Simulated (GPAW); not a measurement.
# How all numerical settings together moves the magnetism of 1 ML Cr on Rh(111), fcc site, 3 substrate layers, part 2 of 2

Two starts of 1 ML Cr on Rh(111), fcc site, 3 substrate layers are run at each rung of all numerical settings together. Which rung is enough?

GPAW 26.7.0; LDA; plane waves with GPAW's PAW setups, scalar-relativistic.

So far, largest spin moment in the augmentation sphere (μB): step 3 (rung 1 (280 eV, mesh 6×3×1), start antiferro q=(0,1/2,0) +-) 2.10; step 5 (cutoff 380 eV, k-mesh 8×4×1, smearing width 0.15 eV) 2.23; step 7 (cutoff 500 eV, k-mesh 10×5×1, smearing width 0.1 eV) 2.29.

## (8) Rung 4 (700 eV, mesh 14×14×1), start ferro +

order1.py reads:

```python
import json
import numpy as np
from ase import Atoms
from ase.parallel import paropen, parprint
from gpaw import GPAW

atoms = Atoms(['Rh', 'Rh', 'Rh', 'Cr'],
    cell=[[2.683965, 0.0, 0.0],
         [-1.341983, 2.324382, 0.0],
         [0.0, 0.0, 20.497978]],
    scaled_positions=[[0.0, 0.0, 0.341497],
         [0.666667, 0.333333, 0.448408],
         [0.333333, 0.666667, 0.555318],
         [0.0, 0.0, 0.658503]],
    pbc=True,
    magmoms=[0.0, 0.0, 0.0, 2.5])
atoms.calc = GPAW(mode={'name': 'pw', 'ecut': 700},
    xc='LDA',
    kpts={'size': (14, 14, 1), 'gamma': True},
    occupations={'name': 'fermi-dirac', 'width': 0.05},
    convergence={'density': 1e-05, 'energy': 1e-05},
    maxiter=200,
    symmetry={'tolerance': 1e-4},
    txt='order1.txt')
e = atoms.get_potential_energy(force_consistent=True)
res = {'free_energy': e, 'energy_sigma0': atoms.get_potential_energy(), 'fermi_energy': atoms.calc.get_fermi_level()}
res['moments'] = atoms.get_magnetic_moments().tolist()
res['total'] = atoms.get_magnetic_moment()
parprint('site moments (muB):', np.round(res['moments'], 3))
parprint(f"total moment: {res['total']:.3f} muB")
parprint(f'free energy: {e:.6f} eV')
atoms.calc.write('order1.gpw')
with paropen('results.json', 'w') as f:
    json.dump(res, f)
```

Launch:

```bash
OMP_NUM_THREADS=1 mpirun -n 4 gpaw python order1.py > order1.log
```

Numbers of over 12 decimals in the logs are rounded to 6 here.

The log of the run:

```text
site moments (muB): [ 0.  0. -0.  0.]
total moment: 0.000 muB
free energy: -34.088576 eV

--- order1.txt ---
Input parameters:
  mode=PW(ecut=700),
  convergence={'density': 1e-05, 'energy': 1e-05},
  kpts=MonkhorstPack(size=(14, 14, 1), gamma=True),
  maxiter=200,
  occupations=Occupations(name='fermi-dirac', width=0.05),
  symmetry=Symmetry(tolerance=0.0001),
  xc=XC(name='LDA')

Diagonalizing LCAO Hamiltonian
[...]
|         22 |         0.435 |     1.000 |         0.435 |     1.000 |
[...]
|         32 |         2.855 |     0.000 |         2.856 |     0.000 |
|         33 |         2.856 |     0.000 |         2.856 |     0.000 |
|         34 |         6.672 |     0.000 |         6.672 |     0.000 |
|        ... |               |           |               |           |
|         36 |         8.460 |     0.000 |         8.461 |     0.000 |

No gap
No difference between direct/indirect transitions

[key lines of the parts left out:]
Free energy:     -34.088576
Converged in 44 steps
dipole moment: (-7.367540, -12.772067, 0.016961)  # |e|*Ang
Fermi level: 1.614
```

It took 2.3 min on 4 MPI ranks of Intel Xeon Platinum 8488C (Sapphire Rapids), shared host; peak memory 1.2 GiB.

Numbers from this step:

```
final state : non-magnetic
```

After 44 cycles the seed has died away: no moment is left.

## (9) Rung 4 (700 eV, mesh 14×7×1), start antiferro q=(0,1/2,0) +-

order2.py reads:

```python
import json
import numpy as np
from ase import Atoms
from ase.parallel import paropen, parprint
from gpaw import GPAW

atoms = Atoms(['Rh', 'Rh', 'Rh', 'Rh', 'Rh', 'Rh', 'Cr', 'Cr'],
    cell=[[2.683965, 0.0, 0.0],
         [-2.683966, 4.648764, 0.0],
         [0.0, 0.0, 20.497978]],
    scaled_positions=[[0.0, 0.0, 0.341497],
         [0.0, 0.5, 0.341497],
         [0.666667, 0.1666665, 0.448408],
         [0.666667, 0.6666665, 0.448408],
         [0.333333, 0.3333335, 0.555318],
         [0.333333, 0.8333335, 0.555318],
         [0.0, 0.0, 0.658503],
         [0.0, 0.5, 0.658503]],
    pbc=True,
    magmoms=[0.0, 0.0, 0.0, 0.0, 0.0, 0.0, 2.5, -2.5])
atoms.calc = GPAW(mode={'name': 'pw', 'ecut': 700},
    xc='LDA',
    kpts={'size': (14, 7, 1), 'gamma': True},
    occupations={'name': 'fermi-dirac', 'width': 0.05},
    convergence={'density': 1e-05, 'energy': 1e-05},
    maxiter=200,
    symmetry={'tolerance': 1e-4},
    txt='order2.txt')
e = atoms.get_potential_energy(force_consistent=True)
res = {'free_energy': e, 'energy_sigma0': atoms.get_potential_energy(), 'fermi_energy': atoms.calc.get_fermi_level()}
res['moments'] = atoms.get_magnetic_moments().tolist()
res['total'] = atoms.get_magnetic_moment()
parprint('site moments (muB):', np.round(res['moments'], 3))
parprint(f"total moment: {res['total']:.3f} muB")
parprint(f'free energy: {e:.6f} eV')
atoms.calc.write('order2.gpw')
with paropen('results.json', 'w') as f:
    json.dump(res, f)
```

Launch:

```bash
OMP_NUM_THREADS=1 mpirun -n 4 gpaw python order2.py > order2.log
```

The log of the run:

```text
site moments (muB): [ 0.029 -0.029  0.004 -0.004  0.012 -0.012  2.356 -2.356]
total moment: 0.000 muB
free energy: -68.432685 eV

--- order2.txt ---
Input parameters:
  mode=PW(ecut=700),
  convergence={'density': 1e-05, 'energy': 1e-05},
  kpts=MonkhorstPack(size=(14, 7, 1), gamma=True),
  maxiter=200,
  occupations=Occupations(name='fermi-dirac', width=0.05),
  symmetry=Symmetry(tolerance=0.0001),
  xc=XC(name='LDA')
[...]
|         45 |         0.990 |     1.000 |         0.990 |     1.000 |
[...]
|         55 |         2.353 |     0.000 |         2.353 |     0.000 |
|         56 |         2.525 |     0.000 |         2.525 |     0.000 |
|         57 |         2.569 |     0.000 |         2.569 |     0.000 |
|        ... |               |           |               |           |
|         65 |         5.646 |     0.000 |         5.646 |     0.000 |

No gap
No difference between direct/indirect transitions

[key lines of the parts left out:]
Free energy:     -68.432685
Converged in 46 steps
dipole moment: (-14.663512, -25.463144, 0.058062)  # |e|*Ang
Fermi level: 1.685
```

Elapsed: 19 min, on 4 MPI ranks; peak memory 2.8 GiB; 76 min of CPU time.

Numbers from this step:

- magnetization: 0 μB
- final state: antiferromagnetic
- largest moment: 2.356 μB

This start lies -127.8 meV a seeded atom from the first, a change of -17.8 meV since rung 2; its largest moment is 2.36 μB.

## (10) Side by side

Ladder, by row:

| rung | cutoff (eV) | mesh | smearing (eV) | state from the first start | state from the second start | second less first (meV a seeded atom) | moment, first (μB) | moment, second (μB) | CPU time (s) |
| --- | --- | --- | --- | --- | --- | --- | --- | --- | --- |
| 2 | 380 | 8x8x1 | 0.15 | non-magnetic | antiferromagnetic | -110 | 1.15e-4 | 2.226 | 835.6 |
| 4 | 700 | 14x14x1 | 0.05 | non-magnetic | antiferromagnetic | -127.8 | 8.75e-5 | 2.356 | 5110 |

## (11) Summary of results

```json
{"range of the moment in the table, second start": "2.23 to 2.36 μB", "range of CPU time": "14 min to 85 min", "range of the energy difference": "-128 to -110 meV a seeded atom"}
```

Only the last rung can serve as the reference, and the rung before it is still 18 meV away, so convergence is not shown. The second start ends lower on every rung of the table; whether functional and cell give the true order is another question. Rungs 1 and 3 gave no pair of finished runs and are missing from the table.

[Logs and program files are shortened in this print: banners, set-up blocks, solver, clock and traceback lines can be left out without a mark of their own.]

[Logs are printed without paths, hosts, clocks, repeated set-up lines and the standing remarks that a program may print on its own settings, such as how far it seeks lower states.]

[Hosts, paths, dates, database ids (printed as entryN), source tags and the programs' standing remarks are cut or masked in the printed files.]

[Where a cell is said to come from a database of computed structures, the database is the Materials Project.]
